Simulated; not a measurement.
# Which site? C in place of N in random wurtzite alloy of AlN and GaN (72 atoms)

At which site of random wurtzite alloy of AlN and GaN (72 atoms) does C in place of N cost least, and what about the site decides it?

Method: Kohn-Sham DFT, LDA, PAW (set soft_2), plane waves.

### Step 1. The structure

The cell holds 72 atoms: 27 Ga, 36 N and 9 Al. Its edges and angles: a = 9.509 Å, b = 9.509 Å, c = 10.268 Å, α = 90.0°, β = 90.0°, γ = 120.0°. It derives from AlN (wurtzite) and GaN, repeated 3×3×2. Wurtzite AlN, 3 x 3 x 2 conventional cells, 27 of 36 Al sites given to Ga at random (x = 0.750), lattice by Vegard's rule (a = 3.17 Å, c = 5.134 Å); not relaxed, displaced by a Gaussian of 0.02 Å.

Coordinates:

```xyz
72
Lattice="9.5094 0.0000 0.0000 -4.7547 8.2354 0.0000 0.0000 0.0000 10.2684" Properties=species:S:1:pos:R:3 pbc="T T T"
Ga    0.0067    0.0173    0.0108
N    -0.0149    1.8536    0.6291
Al   -0.0002    1.8296    2.5480
N     9.4713    0.0129    3.1806
Ga    0.0060    0.0132    5.1253
N    -0.0259    1.8483    5.7636
Al   -0.0129    1.8443    7.6732
N     0.0059    0.0386    8.3169
Ga    7.9039    2.7701    0.0045
N    -1.6292    4.5484    0.6272
Ga   -1.6031    4.5677    2.5519
N     7.9074    2.7552    3.1999
Ga   -1.5893    2.7814    5.0982
N    -1.5891    4.5688    5.7709
Al   -1.6094    4.5471    7.7006
N     7.9123    2.7585    8.3194
Ga    6.3123    5.4764   10.2414
N    -3.1663    7.3096    0.6079
Al   -3.1890    7.3239    2.6058
N     6.3191    5.4732    3.1856
Ga    6.2958    5.4677    5.1604
N    -3.1655    7.3186    5.7817
Ga   -3.1434    7.3303    7.6920
N    -3.1708    5.5203    8.2974
Al    3.2015    0.0086    0.0056
N     3.1929    1.8342    0.6192
Al    3.1681    1.8697    2.5486
N    -1.6046    8.2257    3.2108
Ga   -1.5727    8.2195    5.1550
N     3.1872    1.8066    5.7401
Ga    3.1788    1.8283    7.6915
N     3.1548    0.0002    8.3474
Ga    1.6205    2.7390   10.2623
N     1.5840    4.5974    0.6392
Al    1.5956    4.5487    2.5578
N     1.5786    2.7738    3.2223
Ga    1.6038    2.7637    5.1562
N     1.6042    4.6294    5.7560
Ga    1.6247    4.6081    7.7204
N     1.5955    2.7645    8.2957
Ga   -0.0346    5.4881   10.2568
N    -0.0010    7.3198    0.6751
Ga   -0.0135    7.2979    2.5678
N    -0.0142    5.4890    3.1871
Al   -0.0045    5.4812    5.1369
N    -0.0305    7.3149    5.7751
Ga    0.0066    7.3428    7.6892
N     0.0200    5.5151    8.3187
Ga    6.3587    0.0281    0.0183
N     6.3532    1.8542    0.5930
Ga    6.3536    1.8318    2.5502
N     1.6092    8.2202    3.2112
Ga    6.3329    0.0311    5.1609
N     6.2989    1.8596    5.7857
Ga    6.3915    1.8165    7.7370
N     6.3405    0.0287    8.3286
Ga    4.7472    2.7427   10.2506
N     4.7449    4.5765    0.6490
Al    4.7369    4.5583    2.5584
N     4.7679    2.7391    3.1794
Ga    4.7426    2.7394    5.1019
N     4.7586    4.5967    5.7679
Ga    4.7368    4.5696    7.6898
N     4.7450    2.7306    8.3414
Ga    3.1599    5.4888    0.0161
N     3.1727    7.3797    0.6229
Ga    3.1675    7.3004    2.5611
N     3.1886    5.4819    3.1902
Ga    3.1979    5.4431    5.1633
N     3.1953    7.3138    5.7213
Ga    3.1605    7.3266    7.6886
N     3.1512    5.4822    8.3271
```

What the set-up can't give: Sampling is at Γ alone, for a cell whose shortest periodic width is 8 Å.

### Step 2. Single point at the start

A single point comes first, to see the forces before anything moves.

File input.yaml:

```yaml
crystal:
  lattice:
    - [9.5094, 0.0, 0.0]
    - [-4.7547, 8.23538, 0.0]
    - [0.0, 0.0, 10.2684]
  atoms:
    - { symbol: Ga, position: [0.00175, 0.0021, 0.00105] }
    - { symbol: "N", position: [0.11097, 0.22508, 0.06127] }
    - { symbol: Al, position: [0.11106, 0.22216, 0.24814] }
    - { symbol: "N", position: [0.99678, 0.00157, 0.30975] }
    - { symbol: Ga, position: [0.00143, 0.0016, 0.49913] }
    - { symbol: "N", position: [0.1095, 0.22444, 0.56129] }
    - { symbol: Al, position: [0.11062, 0.22395, 0.74726] }
    - { symbol: "N", position: [0.00297, 0.00469, 0.80995] }
    - { symbol: Ga, position: [0.99935, 0.33636, 0.00044] }
    - { symbol: "N", position: [0.10482, 0.5523, 0.06108] }
    - { symbol: Ga, position: [0.10874, 0.55464, 0.24852] }
    - { symbol: "N", position: [0.99882, 0.33456, 0.31163] }
    - { symbol: Ga, position: [0.00174, 0.33774, 0.49649] }
    - { symbol: "N", position: [0.11028, 0.55478, 0.56201] }
    - { symbol: Al, position: [0.10683, 0.55214, 0.74993] }
    - { symbol: "N", position: [0.99953, 0.33496, 0.81019] }
    - { symbol: Ga, position: [0.99629, 0.66498, 0.99737] }
    - { symbol: "N", position: [0.11083, 0.88759, 0.0592] }
    - { symbol: Al, position: [0.10931, 0.88932, 0.25377] }
    - { symbol: "N", position: [0.99681, 0.6646, 0.31023] }
    - { symbol: Ga, position: [0.99403, 0.66393, 0.50255] }
    - { symbol: "N", position: [0.11146, 0.88868, 0.56306] }
    - { symbol: Ga, position: [0.11449, 0.8901, 0.74909] }
    - { symbol: "N", position: [0.00172, 0.67031, 0.80805] }
    - { symbol: Al, position: [0.33719, 0.00105, 0.00055] }
    - { symbol: "N", position: [0.44712, 0.22272, 0.0603] }
    - { symbol: Al, position: [0.44667, 0.22703, 0.2482] }
    - { symbol: "N", position: [0.33068, 0.99883, 0.31269] }
    - { symbol: Ga, position: [0.33365, 0.99807, 0.50203] }
    - { symbol: "N", position: [0.44485, 0.21937, 0.55901] }
    - { symbol: Ga, position: [0.44529, 0.22201, 0.74905] }
    - { symbol: "N", position: [0.33177, 2.0e-05, 0.81292] }
    - { symbol: Ga, position: [0.33671, 0.33259, 0.99941] }
    - { symbol: "N", position: [0.4457, 0.55825, 0.06225] }
    - { symbol: Al, position: [0.44396, 0.55234, 0.24909] }
    - { symbol: "N", position: [0.33441, 0.33681, 0.31381] }
    - { symbol: Ga, position: [0.33645, 0.33559, 0.50214] }
    - { symbol: "N", position: [0.44977, 0.56214, 0.56055] }
    - { symbol: Ga, position: [0.45063, 0.55955, 0.75186] }
    - { symbol: "N", position: [0.33563, 0.33569, 0.80789] }
    - { symbol: Ga, position: [0.32957, 0.66641, 0.99887] }
    - { symbol: "N", position: [0.4443, 0.88882, 0.06575] }
    - { symbol: Ga, position: [0.44167, 0.88617, 0.25007] }
    - { symbol: "N", position: [0.33177, 0.66652, 0.31038] }
    - { symbol: Al, position: [0.33231, 0.66557, 0.50026] }
    - { symbol: "N", position: [0.44091, 0.88823, 0.56241] }
    - { symbol: Ga, position: [0.4465, 0.89162, 0.74882] }
    - { symbol: "N", position: [0.33694, 0.66968, 0.81013] }
    - { symbol: Ga, position: [0.67038, 0.00341, 0.00178] }
    - { symbol: "N", position: [0.78067, 0.22515, 0.05775] }
    - { symbol: Ga, position: [0.77935, 0.22243, 0.24835] }
    - { symbol: "N", position: [0.6683, 0.99816, 0.31273] }
    - { symbol: Ga, position: [0.66785, 0.00378, 0.5026] }
    - { symbol: "N", position: [0.77529, 0.22581, 0.56345] }
    - { symbol: Ga, position: [0.78241, 0.22057, 0.75348] }
    - { symbol: "N", position: [0.66851, 0.00349, 0.81109] }
    - { symbol: Ga, position: [0.66573, 0.33304, 0.99827] }
    - { symbol: "N", position: [0.77682, 0.55571, 0.0632] }
    - { symbol: Al, position: [0.77488, 0.5535, 0.24915] }
    - { symbol: "N", position: [0.66769, 0.3326, 0.30963] }
    - { symbol: Ga, position: [0.66505, 0.33264, 0.49685] }
    - { symbol: "N", position: [0.77949, 0.55817, 0.56171] }
    - { symbol: Ga, position: [0.77556, 0.55488, 0.74888] }
    - { symbol: "N", position: [0.66477, 0.33157, 0.81234] }
    - { symbol: Ga, position: [0.66554, 0.66649, 0.00157] }
    - { symbol: "N", position: [0.78169, 0.8961, 0.06066] }
    - { symbol: Ga, position: [0.77633, 0.88647, 0.24942] }
    - { symbol: "N", position: [0.66814, 0.66565, 0.31068] }
    - { symbol: Ga, position: [0.66676, 0.66094, 0.50283] }
    - { symbol: "N", position: [0.78006, 0.88809, 0.55718] }
    - { symbol: Ga, position: [0.77718, 0.88965, 0.74876] }
    - { symbol: "N", position: [0.66422, 0.66569, 0.81094] }
kpoints:
  mp_grid: { grid: [1, 1, 1] }
hamiltonian:
  xc: lda
scf:
  occupations: { method: gaussian, width: 0.05 }
output:
  forces: true
```

Started as:

```bash
$ dft run input.yaml --threads 4 --pin off --max-ram 8192MiB --backend cpu --events-out ev --progress --plain --runs-dir out
```

Numbers of over 12 decimals in the logs are rounded to 6 here.

What it wrote:

```text
Engine: dft, x86_64-unknown-linux-gnu
Pseudopotentials: kind: paw
Pseudopotential: Ga, paw, valence charge 13, recommended cutoff 420 eV (normal), Ga.paw
Pseudopotential: N, paw, valence charge 5, recommended cutoff 420 eV (normal), N.paw
Pseudopotential: Al, paw, valence charge 3, recommended cutoff 420 eV (normal), Al.paw
[... 3 lines on functional and potentials left out ...]
Crystal: 72 atoms, lattice volume = 804.155 Å³
Basis set: ecut = 420 eV, 15743 PW (Γ)
Bands: 351, of which v1, the nominal top of the filled ones, is band 279 counted from 1 (278 counted from 0)
Symmetry: 1 space group operations
Space group: P1 (ITA 1), of the structure as read, at distance tolerance 9.3e-5 Å
k-points: 1
[... 10 lines on functional and potentials left out ...]
Initial density: superposition of atomic densities (neutral atoms: chi_scale 0, normalization atom), corrected by the library's trained network
Initial wavefunctions: pseudopotential atomic-orbital guess
Functional: x = slater, c = lda
SCF iter   1: F=—  HF=-118218.550654 eV  |F-HF|=—  |Δ(HF+E_count)|=         —  Δρ=8.90e-3  dr2=5.14e-1  ethr=1.77e-3  ⟨swp⟩=5.0  Hψ=1227  notcnv=0  defer=47
preconditioner: auto → Resta (q_TF=auto, 2.567 Å⁻¹)  ε∞=4.7  [insulator: Δε(μ)=2.329 eV  Ē_g=16.033 eV  σ=0.050 eV  W_gap=1.00  n_scr=224 (ndim 8)  ℏωp=30.9 eV  f_vac=0.000  D(μ)=0.00/eV (n_scr^D=0)  ε∞_Penn≈4.7]
SCF iter   2: F=—  HF=-118218.399464 eV  |F-HF|=—  |Δ(HF+E_count)|=   1.51e-1  Δρ=3.12e-3  dr2=5.18e-2  ethr=9.22e-5  ⟨swp⟩=3.0  Hψ=686  notcnv=0  defer=66
SCF iter   3: F=—  HF=-118218.384392 eV  |F-HF|=—  |Δ(HF+E_count)|=   1.51e-2  Δρ=1.18e-3  dr2=7.64e-3  ethr=9.29e-6  ⟨swp⟩=2.0  Hψ=378  notcnv=0  defer=38
automatic band count: iteration 3 solves 323 bands in place of 351: the levels show a gap, and the empty bands left out lie too high to hold charge; the band table lists the bands solved (type scf.n_extra_bands for more)
SCF iter   4: F=—  HF=-118218.382035 eV  |F-HF|=—  |Δ(HF+E_count)|=   2.36e-3  Δρ=3.09e-4  dr2=7.68e-4  ethr=1.37e-6  ⟨swp⟩=2.0  Hψ=538  notcnv=0  defer=38
SCF iter   5: F=—  HF=-118218.381687 eV  |F-HF|=—  |Δ(HF+E_count)|=   3.48e-4  Δρ=1.17e-4  dr2=1.18e-4  ethr=1.38e-7  ⟨swp⟩=2.0  Hψ=563  notcnv=0  defer=38
SCF iter   6: F=—  HF=-118218.381663 eV  |F-HF|=—  |Δ(HF+E_count)|=   2.46e-5  Δρ=2.71e-5  dr2=8.00e-6  ethr=2.11e-8  ⟨swp⟩=3.0  Hψ=528  notcnv=0  defer=38
SCF iter   7: F=—  HF=-118218.382539 eV  |F-HF|=—  |Δ(HF+E_count)|=   8.76e-4  Δρ=1.51e-5  dr2=1.59e-6  ethr=1.43e-9  ⟨swp⟩=2.0  Hψ=601  notcnv=0  defer=38
SCF iter   8: F=-118218.382538 eV  HF=-118218.382538 eV  |F-HF|=3.45e-8  |Δ(HF+E_count)|=   4.12e-7  Δρ=2.86e-6  dr2=7.38e-8  ethr=1.79e-11  ⟨swp⟩=2.0  Hψ=1170  notcnv=0
SCF 1 converged in 8 iterations: F = -118218.382538 eV  dr2 = 7.38e-8
  greatest PAW one-centre occupation: 0.996 electrons in one spin orbital (limit 2), on the Ga atom at site 10 (counted from 0), in its partial waves of l = 2
SCF converged after 8 iterations
Free energy (F): -118218.382538 eV
Harris-Foulkes:  -118218.382538 eV  (|F-HF|=3.45e-8)
Internal energy: -118218.382538 eV  (E = F + TS)
E sigma→0 (E₀):  -118218.382538 eV
Fermi energy:    10.057421 eV
--- Per-component energies (eV) ---
  E_band       = -288.796356
  E_kinetic    = 8106.760783
  E_local      = -61696.742001  (includes V_loc(G=0)·N_el)
  E_nonlocal   = 13413.607975
  E_hartree    = 28309.502010
  E_xc         = -4351.860846
  E_vxc        = -4586.265229  (∫ρ·V_xc dr)
  E_paw        = -60014.738899  (= ΣΔE_a)
  E_vpaw       = -12145.177535  (= ΣTr[D̂ρ^β])
  E_aug_tail   = 0.000520  (compensation charges beyond the density's cutoff)
  E_ewald      = -42034.964073
  E_core_change = 50.051992  (= ΣΔE_core)
  E_smearing   = -0.000000  (= −TS)
  E_closure    = -0.000000  (closes the sum)
  Σ components = -118218.382538   (vs F -118218.382538, Δ=0.00e0)
--- Forces (eV/Å), atoms counted from 1 ---
  atom   1  Ga     0.24447099    -0.03297579    -0.44014386
  atom   2  N      0.44262145     0.12776600     0.67872166
  atom   3  Al    -0.18218613     0.17104105     0.49452872
  atom   4  N      1.22812531     0.39674733    -0.42553124
  atom   5  Ga    -0.01668734    -0.01360712     0.02818886
  atom   6  N      0.40367256     0.09172091     0.46984567
  atom   7  Al     0.24617135     0.01593062     0.45974708
  atom   8  N     -0.17542934     0.30465576    -0.20518944
  atom   9  Ga     0.50433665    -0.41378731    -0.38271936
  atom  10  N      0.38181416     0.66854685    -0.20361923
  atom  11  Ga    -0.02320554     0.33700402     0.32943290
  atom  12  N      0.90246912    -0.51160873    -0.75313646
  atom  13  Ga    -0.34550416    -0.50413556     0.55329991
  atom  14  N      0.52569850     0.57670734     0.42953553
[...]
atom  71  Ga     0.48327048     0.10939290    -0.07979611
  atom  72  N      0.81877464     0.59175715     0.35588346
  max |Σ_I F_I| component: 6.96e-5 eV/Å
```

It took 4.8 s on 4 threads of Intel Xeon Platinum 8223CL at 3.00GHz (Skylake/Cascade Lake), shared host; peak memory 1.1 GiB.

The r.m.s. force at the start is 0.49 eV/Å.

### Step 3. Relaxation

With the cell held, the atoms are moved downhill towards a nearby minimum.

File input.yaml:

```yaml
crystal:
  lattice:
    - [9.5094, 0.0, 0.0]
    - [-4.7547, 8.23538, 0.0]
    - [0.0, 0.0, 10.2684]
  atoms:
    [... the 72 atom lines of step 2 ...]
kpoints:
  mp_grid: { grid: [1, 1, 1] }
hamiltonian:
  xc: lda
scf:
  occupations: { method: gaussian, width: 0.05 }
output:
  forces: true
relax:
  f_tol: 0.05
  max_steps: 120
```

What it wrote:

```text
[...]
Crystal: 72 atoms, lattice volume = 804.155 Å³
Basis set: ecut = 420 eV, 15743 PW (Γ)
Bands: 351, of which v1, the nominal top of the filled ones, is band 279 counted from 1 (278 counted from 0)
Symmetry: 1 space group operations
[...]
k-points: 1
[...]
SCF iter   1: F=—  HF=-118218.550654 eV  |F-HF|=—  |Δ(HF+E_count)|=         —  Δρ=8.90e-3  dr2=5.14e-1  ethr=1.77e-3  ⟨swp⟩=5.0  Hψ=1227  notcnv=0  defer=47
[...]
SCF iter   6: F=-118218.382534 eV  HF=-118218.382540 eV  |F-HF|=6.47e-6  |Δ(HF+E_count)|=   3.01e-5  Δρ=2.74e-5  dr2=8.17e-6  ethr=1.12e-8  ⟨swp⟩=2.0  Hψ=1162  notcnv=0
SCF 1 converged in 6 iterations: F = -118218.382534 eV  dr2 = 8.17e-6
[...]
relax step   1: F+E_penalty+E_count = -118218.38253394 eV  Δ(F+E_penalty+E_count) = +0.000e0 eV  max|allowed force component| = 1.287e0 eV/Å  Δτ_max = 0.0000 Å  (6 SCF iters, dr2 threshold 6.25e-5 eV, accepted)
[...]
relax step   2: F+E_penalty+E_count = -118219.31664496 eV  Δ(F+E_penalty+E_count) = -9.341e-1 eV  max|allowed force component| = 6.797e-1 eV/Å  Δτ_max = 0.0538 Å  (6 SCF iters, dr2 threshold 1.00e-4 eV, accepted)
[...]
relax step   3: F+E_penalty+E_count = -118219.61932607 eV  Δ(F+E_penalty+E_count) = -3.027e-1 eV  max|allowed force component| = 2.670e-2 eV/Å  Δτ_max = 0.0367 Å  (6 SCF iters, dr2 threshold 2.89e-5 eV, accepted)
[...]
relax step   4: F+E_penalty+E_count = -118219.61932688 eV  Δ(F+E_penalty+E_count) = -8.141e-7 eV  max|allowed force component| = 2.667e-2 eV/Å  Δτ_max = 0.0000 Å  (4 SCF iters, accepted)
SCF converged after 4 iterations
Free energy (F): -118219.619327 eV
[...]
Internal energy: -118219.619327 eV  (E = F + TS)
E sigma→0 (E₀):  -118219.619327 eV
Fermi energy:    10.024906 eV
[...]
--- Forces (eV/Å), atoms counted from 1 ---
  atom   1  Ga     0.00829608     0.02394176     0.01693745
  atom   2  N     -0.02527884    -0.01050575    -0.01238492
  atom   3  Al    -0.00496764     0.00608064    -0.01156909
  atom   4  N     -0.01220979    -0.00799053     0.01079142
  atom   5  Ga     0.00623162     0.01214013    -0.00309012
  atom   6  N      0.00020791    -0.02567112     0.02382057
  atom   7  Al     0.00226780    -0.01024434    -0.00598115
  atom   8  N     -0.01139890     0.00236901    -0.00708154
  atom   9  Ga     0.01718080    -0.00848304    -0.00193612
  atom  10  N     -0.00972056    -0.00091765     0.00255307
  atom  11  Ga    -0.00107382    -0.01370452     0.00353519
  atom  12  N      0.01010703    -0.00997348    -0.00010145
  atom  13  Ga     0.00916336    -0.00543450    -0.01175843
  atom  14  N      0.00049135     0.02666714     0.00648811
[...]
atom  71  Ga     0.00898846     0.00208919    -0.02161177
  atom  72  N     -0.00157262     0.00238731    -0.00064630
  max |Σ_I F_I| component: 1.94e-4 eV/Å
--- Relaxed structure (4 steps of the walk, 4 accepted, 0 SCFs on fresh bases) ---
  F+E_penalty+E_count = -118219.61932688 eV   max|allowed force component| = 2.667e-2 eV/Å
  atoms:
    - { symbol: Ga, position: [0.00174182, 0.00124619, 0.000647489] }
    - { symbol: N, position: [0.111026, 0.223071, 0.065962] }
    - { symbol: Al, position: [0.112449, 0.222929, 0.250840] }
    - { symbol: N, position: [1.005164, 0.00305851, 0.307847] }
[...]
- { symbol: N, position: [0.665981, 0.666676, 0.811565] }
```

It took 14 s on 4 threads; peak memory 1.1 GiB; 50 s of CPU time.

The relaxation converged after 4 steps, 1.24 eV below its start, with a largest force component of 0.027 eV/Å.

### Step 4. Single point at the relaxed geometry

One more single point at the end of the walk gives the fuller output and checks the residual forces.

File input.yaml:

```yaml
crystal:
  lattice:
    - [9.5094, 0.0, 0.0]
    - [-4.7547, 8.23538, 0.0]
    - [0.0, 0.0, 10.2684]
  atoms:
    - { symbol: Ga, position: [0.00174, 0.00125, 0.00065] }
    - { symbol: "N", position: [0.11103, 0.22307, 0.06596] }
    - { symbol: Al, position: [0.11245, 0.22293, 0.25084] }
    - { symbol: "N", position: [0.00516, 0.00306, 0.30785] }
    - { symbol: Ga, position: [0.00116, 0.00153, 0.49884] }
    - { symbol: "N", position: [0.11196, 0.2229, 0.56539] }
    [... 60 atom lines left out ...]
    - { symbol: Ga, position: [0.77888, 0.88885, 0.24935] }
    - { symbol: "N", position: [0.6644, 0.66251, 0.30717] }
    - { symbol: Ga, position: [0.66596, 0.66682, 0.49774] }
    - { symbol: "N", position: [0.77828, 0.88914, 0.55986] }
    - { symbol: Ga, position: [0.77886, 0.88977, 0.74983] }
    - { symbol: "N", position: [0.66598, 0.66668, 0.81156] }
kpoints:
  mp_grid: { grid: [1, 1, 1] }
hamiltonian:
  xc: lda
scf:
  occupations: { method: gaussian, width: 0.05 }
output:
  forces: true
  stress: true
  populations: true
  dos:
    method: { smearing: { sigma: 0.15 } }
    de: 0.1
    projected: { site_lists: { Al: [Al], Ga: [Ga], "N": ["N"] } }
  eigenvalues: true
  write_density: true
  write_potential: true
  volumetric_format: npy
  elf: true
```

What it wrote:

```text
[...]
Crystal: 72 atoms, lattice volume = 804.155 Å³
Basis set: ecut = 420 eV, 15743 PW (Γ)
Bands: 351, of which v1, the nominal top of the filled ones, is band 279 counted from 1 (278 counted from 0)
Symmetry: 1 space group operations
[...]
k-points: 1
[...]
SCF iter   1: F=—  HF=-118219.790131 eV  |F-HF|=—  |Δ(HF+E_count)|=         —  Δρ=9.03e-3  dr2=5.27e-1  ethr=1.77e-3  ⟨swp⟩=5.0  Hψ=1225  notcnv=0  defer=49
[...]
SCF iter   8: F=-118219.619327 eV  HF=-118219.619327 eV  |F-HF|=3.34e-8  |Δ(HF+E_count)|=   3.16e-7  Δρ=2.88e-6  dr2=7.08e-8  ethr=1.79e-11  ⟨swp⟩=17.0  Hψ=2923  notcnv=0
SCF 1 converged in 8 iterations: F = -118219.619327 eV  dr2 = 7.08e-8
[...]
SCF converged after 8 iterations
Free energy (F): -118219.619327 eV
[...]
Internal energy: -118219.619327 eV  (E = F + TS)
E sigma→0 (E₀):  -118219.619327 eV
Fermi energy:    10.024912 eV
[...]
--- Forces (eV/Å), atoms counted from 1 ---
  atom   1  Ga     0.00898779     0.02342332     0.01660727
  atom   2  N     -0.02584176    -0.01018339    -0.01181697
  atom   3  Al    -0.00488546     0.00565708    -0.01126875
  atom   4  N     -0.01115938    -0.00856468     0.00964882
  atom   5  Ga     0.00584516     0.01321558    -0.00257046
  atom   6  N      0.00047689    -0.02582036     0.02373747
  atom   7  Al     0.00239693    -0.00978047    -0.00621610
  atom   8  N     -0.01180420     0.00186048    -0.00722041
  atom   9  Ga     0.01621904    -0.00824984    -0.00222760
  atom  10  N     -0.01048800    -0.00038749     0.00240595
  atom  11  Ga    -0.00108993    -0.01447314     0.00410470
  atom  12  N      0.01017490    -0.00895669    -0.00121957
  atom  13  Ga     0.00928775    -0.00530588    -0.01058496
  atom  14  N      0.00078231     0.02655738     0.00619376
[...]
atom  71  Ga     0.00952511     0.00248219    -0.02207022
  atom  72  N     -0.00032546     0.00187853     0.00008038
  max |Σ_I F_I| component: 2.55e-4 eV/Å
--- Stress (GPa, compression-positive) ---
       -5.250035       0.000619      -0.003028
        0.000619      -5.229864       0.001249
       -0.003028       0.001248      -6.161047
  P = ⅓ Tr σ = -5.5470 GPa (-55.470 kbar)
--- Band table (eV) ---
[...]
--- Löwdin populations: 72 sites ---
  site symbol       q [e]
     0     Ga     12.2633
     1      N      5.7911
     2     Al      1.8980
[...]
71      N      5.7094
  spilling = 0.002814 (of n_electrons = 558.000000)
```

Elapsed: 7.9 s, on 4 threads; peak memory 1.1 GiB; 28 s of CPU time.

Read from the output:

* free energy: -118219.6193 eV
* free energy per atom: -1641.9392 eV/atom
* SCF cycles: 8
* pressure: -5.547 GPa
* r.m.s. force component: 0.01033 eV/Å
* longest force: 0.03508 eV/Å
* Fermi energy: 10.02 eV
* gap (highest filled to lowest empty level): 2.406 eV
* spilling of the projection: 0.002814

(Continued in part 2 of 3.)

[Logs are printed without paths, hosts, clocks, repeated set-up lines and the standing remarks that a program may print on its own settings, such as how far it seeks lower states.]

[Hosts, paths, dates, database ids (printed as entryN), source tags and the programs' standing remarks are cut or masked in the printed files.]
